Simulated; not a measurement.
# Te on Mo(110): change of the work function, part 2 of 5

Aim: the work function of Mo(110) at several coverages of Te (hollow site), and the dipole that each adsorbate carries.

Plane-wave DFT, LDA, built-in PAW (the session's first sound run).

So far, work function, upper face (eV): step 2 (the clean slab) 4.85.

## 3. Adsorbate added, k-mesh 6×6×1, coverage 0.25 ML

System of this step: Te/Mo(110). The cell holds 17 atoms: 16 Mo and 1 Te. Cell: a = 5.456 Å, b = 5.456 Å, c = 27.149 Å, α = 90.0°, β = 90.0°, γ = 70.5°. Vacuum lies along c.

The clean slab as it ended is repeated in the plane and the adsorbate is set on one face; the cell's size fixes the coverage, and the k-mesh shrinks with it to keep the sampling density about even. Adsorbate and upper layers relax, since the dipole depends on the height.

The input, input.yaml:

```yaml
crystal:
  lattice:
    - [4.4547727214, -3.15, 0.0]
    - [4.4547727214, 3.15, 0.0]
    - [0.0, 0.0, 27.1487095449]
  atoms:
    - { symbol: Mo, position: [0.0, 0.0, 0.3315074694] }
    - { symbol: Mo, position: [0.25, 0.25, 0.4135513823] }
    - { symbol: Mo, position: [0.0, 0.0, 0.4938862503] }
    - { symbol: Mo, position: [0.25, 0.25, 0.5703015079] }
    - { symbol: Mo, position: [0.0, 0.5, 0.3315074694] }
    - { symbol: Mo, position: [0.25, 0.75, 0.4135513823] }
    - { symbol: Mo, position: [0.0, 0.5, 0.4938862503] }
    - { symbol: Mo, position: [0.25, 0.75, 0.5703015079] }
    - { symbol: Mo, position: [0.5, 0.0, 0.3315074694] }
    - { symbol: Mo, position: [0.75, 0.25, 0.4135513823] }
    - { symbol: Mo, position: [0.5, 0.0, 0.4938862503] }
    - { symbol: Mo, position: [0.75, 0.25, 0.5703015079] }
    - { symbol: Mo, position: [0.5, 0.5, 0.3315074694] }
    - { symbol: Mo, position: [0.75, 0.75, 0.4135513823] }
    - { symbol: Mo, position: [0.5, 0.5, 0.4938862503] }
    - { symbol: Mo, position: [0.75, 0.75, 0.5703015079] }
    - { symbol: Te, position: [0.42, 0.42, 0.6684925306] }
kpoints:
  mp_grid: { grid: [6, 6, 1] }
hamiltonian:
  xc: lda
scf:
  occupations: { method: fermi_dirac, width: 0.1 }
  convergence: { dr2_threshold: 1.0e-08 }
efield:
  axis: 3
  dipole_correction: true
  ramp_position: 0.97
  ramp_width: 0.06
relax:
  f_tol: 0.02
  max_steps: 60
  constraints: [{ sites: [0, 1, 4, 5, 8, 9, 12, 13] }]
output:
  bader: true
  dos: { projected: true, e_range: [-8, 4] }
  write_potential: true
  write_density: true
  volumetric_format: npy
  elf: true
```

The run is started by

```sh
$ dft run input.yaml --threads 4 --pin off --max-ram 6144MiB --backend cpu --events-out ev --progress --plain --runs-dir out
```

Numbers of over 12 decimals in the logs are rounded to 6 here.

The program printed:

```text
[...]
Crystal: 17 atoms, lattice volume = 761.930 Å³
Basis set: ecut = 420 eV, 14855 PW (Γ)
Bands: 144, of which v1, the nominal top of the filled ones, is band 120 counted from 1 (119 counted from 0)
Symmetry: 2 space group operations
[...]
k-points: 13 of 36 (time reversal used)
[...]
SCF iter   1: F=—  HF=-84302.980196 eV  |F-HF|=—  |Δ(HF+E_count)|=         —  Δρ=5.89e-3  dr2=1.32e0  ethr=1.77e-3  p=0.092 e·Å  D=2.19e-2 V/Å  ΔV_dip=-0.59 eV  dr2_dipole=6.30e-1  V_vac-E_F(+/−)=4.52/5.12 eV  ⟨swp⟩=9.4  Hψ=9210  notcnv=0
[...]
SCF iter  10: F=-84302.877771 eV  HF=-84302.877771 eV  |F-HF|=1.59e-9  |Δ(HF+E_count)|=   2.58e-9  Δρ=4.42e-7  dr2=3.85e-9  ethr=4.17e-12  p=-0.040 e·Å  D=-9.60e-3 V/Å  ΔV_dip=0.26 eV  dr2_dipole=4.36e-10  V_vac-E_F(+/−)=5.21/4.95 eV  ⟨swp⟩=11.1  Hψ=13563  notcnv=0
SCF 1 converged in 10 iterations: F = -84302.877771 eV  dr2 = 3.85e-9
[...]
relax step   1: F+E_penalty+E_count = -84302.87777084 eV  Δ(F+E_penalty+E_count) = +0.000e0 eV  max|allowed force component| = 3.219e0 eV/Å  Δτ_max = 0.0000 Å  (10 SCF iters, accepted)
[...]
SCF iter   9: F=-84303.592416 eV  HF=-84303.592416 eV  |F-HF|=5.82e-10  |Δ(HF+E_count)|=   1.31e-8  Δρ=5.84e-7  dr2=4.31e-9  ethr=4.17e-12  p=-0.006 e·Å  D=-1.34e-3 V/Å  ΔV_dip=0.04 eV  dr2_dipole=3.55e-10  V_vac-E_F(+/−)=4.99/4.95 eV  ⟨swp⟩=11.8  Hψ=14011  notcnv=0
SCF 2 converged in 9 iterations: F = -84303.592416 eV  dr2 = 4.31e-9
relax step   2: F+E_penalty+E_count = -84303.59241583 eV  Δ(F+E_penalty+E_count) = -7.146e-1 eV  max|allowed force component| = 2.372e0 eV/Å  Δτ_max = 0.1949 Å  (9 SCF iters, accepted)
SCF iter   1: F=—  HF=-84303.988966 eV  |F-HF|=—  |Δ(HF+E_count)|=         —  Δρ=3.24e-3  dr2=1.78e-1  ethr=9.49e-4  p=-0.006 e·Å  D=-1.34e-3 V/Å  ΔV_dip=0.04 eV  dr2_dipole=2.57e-3  V_vac-E_F(+/−)=4.99/4.96 eV  ⟨swp⟩=4.6  Hψ=3687  notcnv=0
[...]
SCF iter   9: F=-84303.960507 eV  HF=-84303.960507 eV  |F-HF|=4.54e-9  |Δ(HF+E_count)|=   7.49e-9  Δρ=6.18e-7  dr2=4.40e-9  ethr=4.17e-12  p=0.021 e·Å  D=4.88e-3 V/Å  ΔV_dip=-0.13 eV  dr2_dipole=2.04e-10  V_vac-E_F(+/−)=4.83/4.96 eV  ⟨swp⟩=8.8  Hψ=15433  notcnv=0
SCF 3 converged in 9 iterations: F = -84303.960507 eV  dr2 = 4.40e-9
relax step   3: F+E_penalty+E_count = -84303.96050701 eV  Δ(F+E_penalty+E_count) = -3.681e-1 eV  max|allowed force component| = 7.608e-1 eV/Å  Δτ_max = 0.1949 Å  (9 SCF iters, accepted)
[...]
relax step   4: F+E_penalty+E_count = -84304.11194475 eV  Δ(F+E_penalty+E_count) = -1.514e-1 eV  max|allowed force component| = 3.916e-1 eV/Å  Δτ_max = 0.1948 Å  (10 SCF iters, accepted)
[...]
relax step   5: F+E_penalty+E_count = -84304.17163895 eV  Δ(F+E_penalty+E_count) = -5.969e-2 eV  max|allowed force component| = 1.932e-1 eV/Å  Δτ_max = 0.1981 Å  (10 SCF iters, accepted)
[...]
relax step   6: F+E_penalty+E_count = -84304.20430220 eV  Δ(F+E_penalty+E_count) = -3.266e-2 eV  max|allowed force component| = 7.497e-2 eV/Å  Δτ_max = 0.2000 Å  (9 SCF iters, accepted)
SCF iter   1: F=—  HF=-84304.214694 eV  |F-HF|=—  |Δ(HF+E_count)|=         —  Δρ=1.48e-3  dr2=3.57e-2  ethr=1.76e-4  p=0.052 e·Å  D=1.23e-2 V/Å  ΔV_dip=-0.33 eV  dr2_dipole=2.03e-3  V_vac-E_F(+/−)=4.64/4.97 eV  ⟨swp⟩=4.2  Hψ=4553  notcnv=0
[...]
SCF iter   8: F=-84304.210542 eV  HF=-84304.210542 eV  |F-HF|=2.10e-9  |Δ(HF+E_count)|=   1.17e-7  Δρ=7.59e-7  dr2=7.41e-9  ethr=4.17e-12  p=0.052 e·Å  D=1.25e-2 V/Å  ΔV_dip=-0.34 eV  dr2_dipole=1.44e-10  V_vac-E_F(+/−)=4.63/4.97 eV  ⟨swp⟩=9.4  Hψ=14820  notcnv=0
SCF 7 converged in 8 iterations: F = -84304.210542 eV  dr2 = 7.41e-9
relax step   7: F+E_penalty+E_count = -84304.21054241 eV  Δ(F+E_penalty+E_count) = -6.240e-3 eV  max|allowed force component| = 1.751e-2 eV/Å  Δτ_max = 0.1139 Å  (8 SCF iters, accepted)
NSCF: frozen V_eff on 13 k-points
[...]
SCF converged after 8 iterations
Free energy (F): -84304.210542 eV
[...]
Internal energy: -84303.772738 eV  (E = F + TS)
E sigma→0 (E₀):  -84303.991640 eV
Entropy (-TS):   -0.437804 eV (-25.753 meV/atom)
Fermi energy:    4.251348 eV
Dipole field:    D = 0.012455 V/Å  (p = 0.052444 e·Å, saw-weighted, corrected)
Work function:   Φ+ = 4.6350 eV   Φ− = 4.9731 eV
[...]
--- Forces (eV/Å), atoms counted from 1 ---
  atom   1  Mo     0.00044704    -0.00000000     0.90439119
  atom   2  Mo     0.09933353     0.00000000    -1.12324191
  atom   3  Mo    -0.00186851    -0.00000000     0.00252259
  atom   4  Mo    -0.00331190     0.00000000     0.00590509
  atom   5  Mo    -0.00018902    -0.00076090     1.07590781
  atom   6  Mo     0.00327866     0.01313409    -0.85649163
  atom   7  Mo    -0.00588891    -0.01000895    -0.00302089
  atom   8  Mo     0.00151419    -0.00902268     0.00147886
  atom   9  Mo    -0.00018902     0.00076090     1.07590781
  atom  10  Mo     0.00327866    -0.01313409    -0.85649163
  atom  11  Mo    -0.00588891     0.01000895    -0.00302089
  atom  12  Mo     0.00151419     0.00902268     0.00147886
  atom  13  Mo     0.00025681    -0.00000000     0.89163290
  atom  14  Mo    -0.09443161     0.00000000    -1.12259129
  atom  15  Mo     0.01269701    -0.00000000     0.00641980
  atom  16  Mo    -0.01751142    -0.00000000     0.00488043
  atom  17  Te     0.00692035     0.00000000    -0.00556410
  max |Σ_I F_I| component: 1.03e-4 eV/Å
--- Band table (eV; the first three rows and the last of 13) ---
  k-point 0: bands = [... 116 lower, 4.6559, 4.9857, 5.0199, 5.1222, 5.2350, 5.3231, 5.4570, 5.4653, ... 20 higher]
  k-point 1: bands = [... 116 lower, 4.5446, 4.7250, 4.7809, 4.8946, 5.0366, 5.1020, 5.1468, 5.1799, ... 20 higher]
  k-point 2: bands = [... 116 lower, 3.7935, 3.9119, 4.0024, 4.2449, 4.4993, 4.6853, 4.8451, 4.9168, ... 20 higher]
  k-point 12: bands = [... 116 lower, 3.4068, 3.4518, 3.5370, 3.5377, 3.5772, 3.6547, 3.6928, 4.0844, ... 20 higher]
--- Relaxed structure (7 steps of the walk, 7 accepted, 0 SCFs on fresh bases) ---
  F+E_penalty+E_count = -84304.21054241 eV   max|allowed force component| = 1.751e-2 eV/Å
  atoms:
    - { symbol: Mo, position: [0.0, 0.0, 0.3315074694] }
    - { symbol: Mo, position: [0.25, 0.25, 0.4135513823] }
    - { symbol: Mo, position: [0.000164146, 0.000164146, 0.491310] }
    - { symbol: Mo, position: [0.248947, 0.248947, 0.572841] }
    - { symbol: Mo, position: [2.7755575615628914e-17, 0.5, 0.3315074694] }
    - { symbol: Mo, position: [0.250000, 0.75, 0.4135513823] }
    - { symbol: Mo, position: [-1.3772488943186723e-6, 0.500297, 0.494829] }
    - { symbol: Mo, position: [0.237420, 0.763045, 0.570178] }
    - { symbol: Mo, position: [0.5, 2.7755575615628914e-17, 0.3315074694] }
    - { symbol: Mo, position: [0.75, 0.250000, 0.4135513823] }
    - { symbol: Mo, position: [0.500297, -1.3772488943186723e-6, 0.494829] }
    - { symbol: Mo, position: [0.763045, 0.237420, 0.570178] }
    - { symbol: Mo, position: [0.5, 0.5, 0.3315074694] }
    - { symbol: Mo, position: [0.75, 0.75, 0.4135513823] }
    - { symbol: Mo, position: [0.499986, 0.499986, 0.493580] }
    - { symbol: Mo, position: [0.751524, 0.751524, 0.572848] }
    - { symbol: Te, position: [0.499088, 0.499088, 0.647364] }
--- Bader charges: 17 sites ---
  site symbol  charge [e]  shift [e]
     0     Mo     -0.0506     0.0000
     1     Mo      0.0438     0.0000
     2     Mo      0.0161     0.0001
     3     Mo      0.0891     0.0000
     4     Mo     -0.0475     0.0000
     5     Mo      0.0426     0.0000
     6     Mo      0.0642     0.0000
     7     Mo      0.0575     0.0002
     8     Mo     -0.0475     0.0000
     9     Mo      0.0426     0.0000
    10     Mo      0.0642     0.0000
    11     Mo      0.0574     0.0002
    12     Mo     -0.0575     0.0000
    13     Mo      0.0435     0.0000
    14     Mo      0.0522     0.0000
    15     Mo      0.0885     0.0000
    16     Te     -0.4587     0.0002
  estimated error of the sums over rays = 9.7e-4 e
```

It took 5.3 min on 4 threads of Arm Neoverse V2, shared host; peak memory 2.9 GiB; 21 min of CPU time.

Relaxation path:

```tsv
step	energy less that of the first step (eV)	largest force component (eV/Å)
1	0.0000	3.2190
2	-0.7146	2.3718
3	-1.0827	0.7608
4	-1.2342	0.3916
5	-1.2939	0.1932
6	-1.3265	0.0750
7	-1.3328	0.0175
```

Forces are held to the 2 operations that the run works with; a distortion that breaks them can't arise in this run.

The atoms that moved most (Å):

```tsv
atom	dx	dy	dz	length
Te17	0.705	0.000	-0.574	0.909
Mo8	0.002	0.081	-0.003	0.081
Mo12	0.002	-0.081	-0.003	0.081
Mo16	0.014	0.000	0.069	0.070
Mo3	0.001	0.000	-0.070	0.070
Mo4	-0.009	0.000	0.069	0.070
Mo7	0.001	0.001	0.026	0.026
Mo11	0.001	-0.001	0.026	0.026
```

Final coordinates:

```
Mo Te
1.0
     4.45477   -3.15000    0.00000
     4.45477    3.15000    0.00000
     0.00000    0.00000   27.14871
Mo Te
16 1
Direct
  0.00000 0.00000 0.33151
  0.25000 0.25000 0.41355
  0.00016 0.00016 0.49131
  0.24895 0.24895 0.57284
  0.00000 0.50000 0.33151
  0.25000 0.75000 0.41355
  0.00000 0.50030 0.49483
  0.23742 0.76305 0.57018
  0.50000 0.00000 0.33151
  0.75000 0.25000 0.41355
  0.50030 0.00000 0.49483
  0.76305 0.23742 0.57018
  0.50000 0.50000 0.33151
  0.75000 0.75000 0.41355
  0.49999 0.49999 0.49358
  0.75152 0.75152 0.57285
  0.49909 0.49909 0.64736
```

Numbers from this step:

```
energy at zero smearing        : -84303.9916 eV
work function, upper face      : 4.635 eV
work function, lower face      : 4.973 eV
dipole along the normal        : 0.05244 e·Å
step between the vacuum levels : -0.3381 eV
```

Running mean over 2.227 Å of the planar mean; the ramp of the sawtooth is left out. The electron's electrostatic potential energy less the Fermi level by z:

z (Å), electron's electrostatic potential energy less the Fermi level (eV) and a bar from the least value:
```
        4        5.0 ##############################
        5        5.0 ##############################
        6        4.8 ##############################
        7        3.5 ############################
        8       -5.8 #############
        9      -12.2 ##
       10      -12.5 ##
       11      -12.7 #
       12      -13.3 
       13      -13.0 #
       14      -13.6 
       15      -13.4 
       16      -11.5 ###
       17       -1.8 ###################
       18        2.4 ##########################
       19        3.6 ############################
       20        4.5 #############################
       21        4.6 #############################
       22        4.6 #############################
       23        4.6 #############################
       24        4.6 #############################
```

The density of states has structure finer than the step of the table below, so its rows give means over 0.25 eV, whole bins alone (the curve runs from -8 to 1.5 eV). Peaks (eV: height): -3.850: 29.3, -3.670: 29.1, -3.220: 28.3, -2.980: 33.1, -2.770: 33.7, -2.650: 34.6, 1.170: 28.5.

Density of states against energy, zero at the Fermi level; means over each step:

energy (eV), density of states (states/eV a cell) and a bar:
```
    -7.00        0.0 
    -6.75        0.4 
    -6.50        0.9 #
    -6.25        1.0 #
    -6.00        1.1 #
    -5.75        1.2 #
    -5.50        2.5 ###
    -5.25        5.0 ######
    -5.00       13.3 ###############
    -4.75       17.3 ####################
    -4.50       17.7 ####################
    -4.25       19.2 ######################
    -4.00       18.8 ######################
    -3.75       25.8 ##############################
    -3.50       17.4 ####################
    -3.25       22.2 #########################
    -3.00       24.9 ############################
    -2.75       26.2 ##############################
    -2.50       17.6 ####################
    -2.25       22.7 ##########################
    -2.00       19.3 ######################
    -1.75       22.4 ##########################
    -1.50       22.3 ##########################
    -1.25       19.2 ######################
    -1.00       14.3 ################
    -0.75       12.9 ###############
    -0.50       13.2 ###############
    -0.25       12.2 ##############
     0.00       12.4 ##############
     0.25       16.6 ###################
     0.50       19.8 #######################
     0.75       21.4 #########################
     1.00       23.8 ###########################
     1.25       23.9 ###########################
```

Projected DOS per atom over height of the atomic layer and energy from the Fermi level. Layers: Mo4 Mo4 Mo4 Mo4 Te from below.

Ten even steps from '0' (0.00 states/eV) to '9' (1.78 states/eV), each cell a mean:
```
78781
87771
85461
63241
62241
62252
94473
96674
76775
87668
69867
57775
78666
37855
27843
03321
00000
00000
00000
00000
00000
00000
```
Columns: height of the atomic layer (Å) from 9 to 17.6; rows upwards: energy from the Fermi level (eV) from -7.96 to 1.45.

ELF in the ca plane at fractional y = 0.499, with atoms of Mo and Te within 0.2 Å of it. It is the smooth field of the valence electrons, not physical close to the nuclei.

Values, 8 rows by 16 columns, each cell a mean:
```
0.64 0.43 0.35 0.35 0.49 0.56 0.32 0.33 0.23 0.09 0.03 0.00 0.00 0.00 0.00 0.00
0.34 0.33 0.32 0.36 0.33 0.31 0.35 0.31 0.41 0.50 0.35 0.08 0.00 0.00 0.00 0.00
0.41 0.32 0.32 0.35 0.34 0.35 0.34 0.31 0.53 0.55 0.70 0.26 0.02 0.00 0.00 0.00
0.63 0.47 0.37 0.35 0.54 0.57 0.32 0.35 0.31 0.20 0.73 0.38 0.03 0.00 0.00 0.00
0.64 0.43 0.35 0.35 0.50 0.55 0.32 0.34 0.37 0.28 0.74 0.36 0.03 0.00 0.00 0.00
0.34 0.33 0.32 0.36 0.32 0.31 0.36 0.31 0.54 0.61 0.64 0.21 0.01 0.00 0.00 0.00
0.41 0.32 0.32 0.35 0.33 0.36 0.33 0.31 0.33 0.36 0.23 0.04 0.00 0.00 0.00 0.00
0.63 0.47 0.37 0.35 0.53 0.57 0.33 0.34 0.22 0.05 0.01 0.00 0.00 0.00 0.00 0.00
```
Columns run along c (16.0 Å, from fractional 0.32 to 0.90 of the cell), rows up along a (5.5 Å). Atoms in or near the plane, at fractional coordinates: Mo at (0.33, 0.00), Mo at (0.49, 0.00), Mo at (0.33, 0.50), Mo at (0.49, 0.50), Te at (0.65, 0.50).

Valence density in the ca plane at fractional y = 0.499, with atoms of Mo and Te within 0.2 Å of it. It is the smooth field of the valence electrons, not physical close to the nuclei.

Ten steps, logarithmic in the rise over the least value, from '0' (0 e/Å³) to '9' (15 e/Å³), each cell a mean:
```
78764222222468864222111000000000000000000000
56643222222246653222211000000000000000000000
23322222222223332222211110000000000000000000
22222222222222222222221111110000000000000000
34332222222233332222222233221000000000000000
56653222222356653222222466531000000000000000
78764222222478764221123689742100000000000000
78874222222478874221123699852100000000000000
67763222222367753222223578642100000000000000
35532222222235532222222344321000000000000000
23222222222222222222222222210000000000000000
23322222222223322222221111100000000000000000
45532222222235542222211100000000000000000000
67763222222367763222211000000000000000000000
78874222222478874222111000000000000000000000
```
Columns run along c (16.0 Å, from fractional 0.32 to 0.90 of the cell), rows up along a (5.5 Å). Atoms in or near the plane, at fractional coordinates: Mo at (0.33, 0.00), Mo at (0.49, 0.00), Mo at (0.33, 0.50), Mo at (0.49, 0.50), Te at (0.65, 0.50).

Electrostatic potential energy in the ca plane at fractional y = 0.499, with atoms of Mo and Te within 0.2 Å of it. With pseudopotentials it is smooth inside the atoms' cores, unlike the true potential.

Ten even steps from '0' (-69 eV) to '9' (9 eV), each cell a mean:
```
20027999999720026999999999999999999999999999
53358999999853358999999999999999999999999999
87789999999987789999999999999999999999999999
98899998899998899999999999999999999999999999
87789999999987789999999877899999999999999999
53358999999853358999998778779999999999999999
20027999998620027999997799978999999999999999
10026999998610026999997899978999999999999999
31147999999731147999998799878999999999999999
75578999999875578999998777789999999999999999
88899998899988899999999988899999999999999999
88899998899988889999999999999999999999999999
75578999999875578999999999999999999999999999
30147999999731137999999999999999999999999999
10026999999610016999999999999999999999999999
```
Columns run along c (16.0 Å, from fractional 0.32 to 0.90 of the cell; values clipped at the 3rd and 97th percentile), rows up along a (5.5 Å). Atoms in or near the plane, at fractional coordinates: Mo at (0.33, 0.00), Mo at (0.49, 0.00), Mo at (0.33, 0.50), Mo at (0.49, 0.50), Te at (0.65, 0.50).

The relaxation took 7 steps and lowered the energy by 1.3 eV; the largest force on the free atoms ends at 0.018 eV/Å.

By hand: a sheet of dipoles makes a step −p/(ε₀A) in the electron's potential. With e/ε₀ = 180.95 V·Å, p = 0.05244 e·Å and A = 28.07 Å², that is −180.95 × (0.05244) / 28.07 = -0.338 eV, and the two vacuum levels of the run differ by -0.338 eV.

The covered face has 4.64 eV, -0.22 eV against the clean one; the bare back face has moved by -0.04 eV, a measure of how thin the slab is.

[end of part 2 of 5]

[Logs are printed without paths, hosts, clocks, repeated set-up lines and the standing remarks that a program may print on its own settings, such as how far it seeks lower states.]

[Hosts, paths, dates, database ids (printed as entryN), source tags and the programs' standing remarks are cut or masked in the printed files.]

[Maps of the electrostatic potential energy from the program leave out the sawtooth potential of an applied field or a dipole correction, so their vacuum need not be flat; planar profiles and work functions include it.]

[The density of states shown here was stored with 400 of the rows of the run's finer table, so its peaks can read low, often by over a quarter, or be missed, and its means over a window can be off by a tenth or more.]
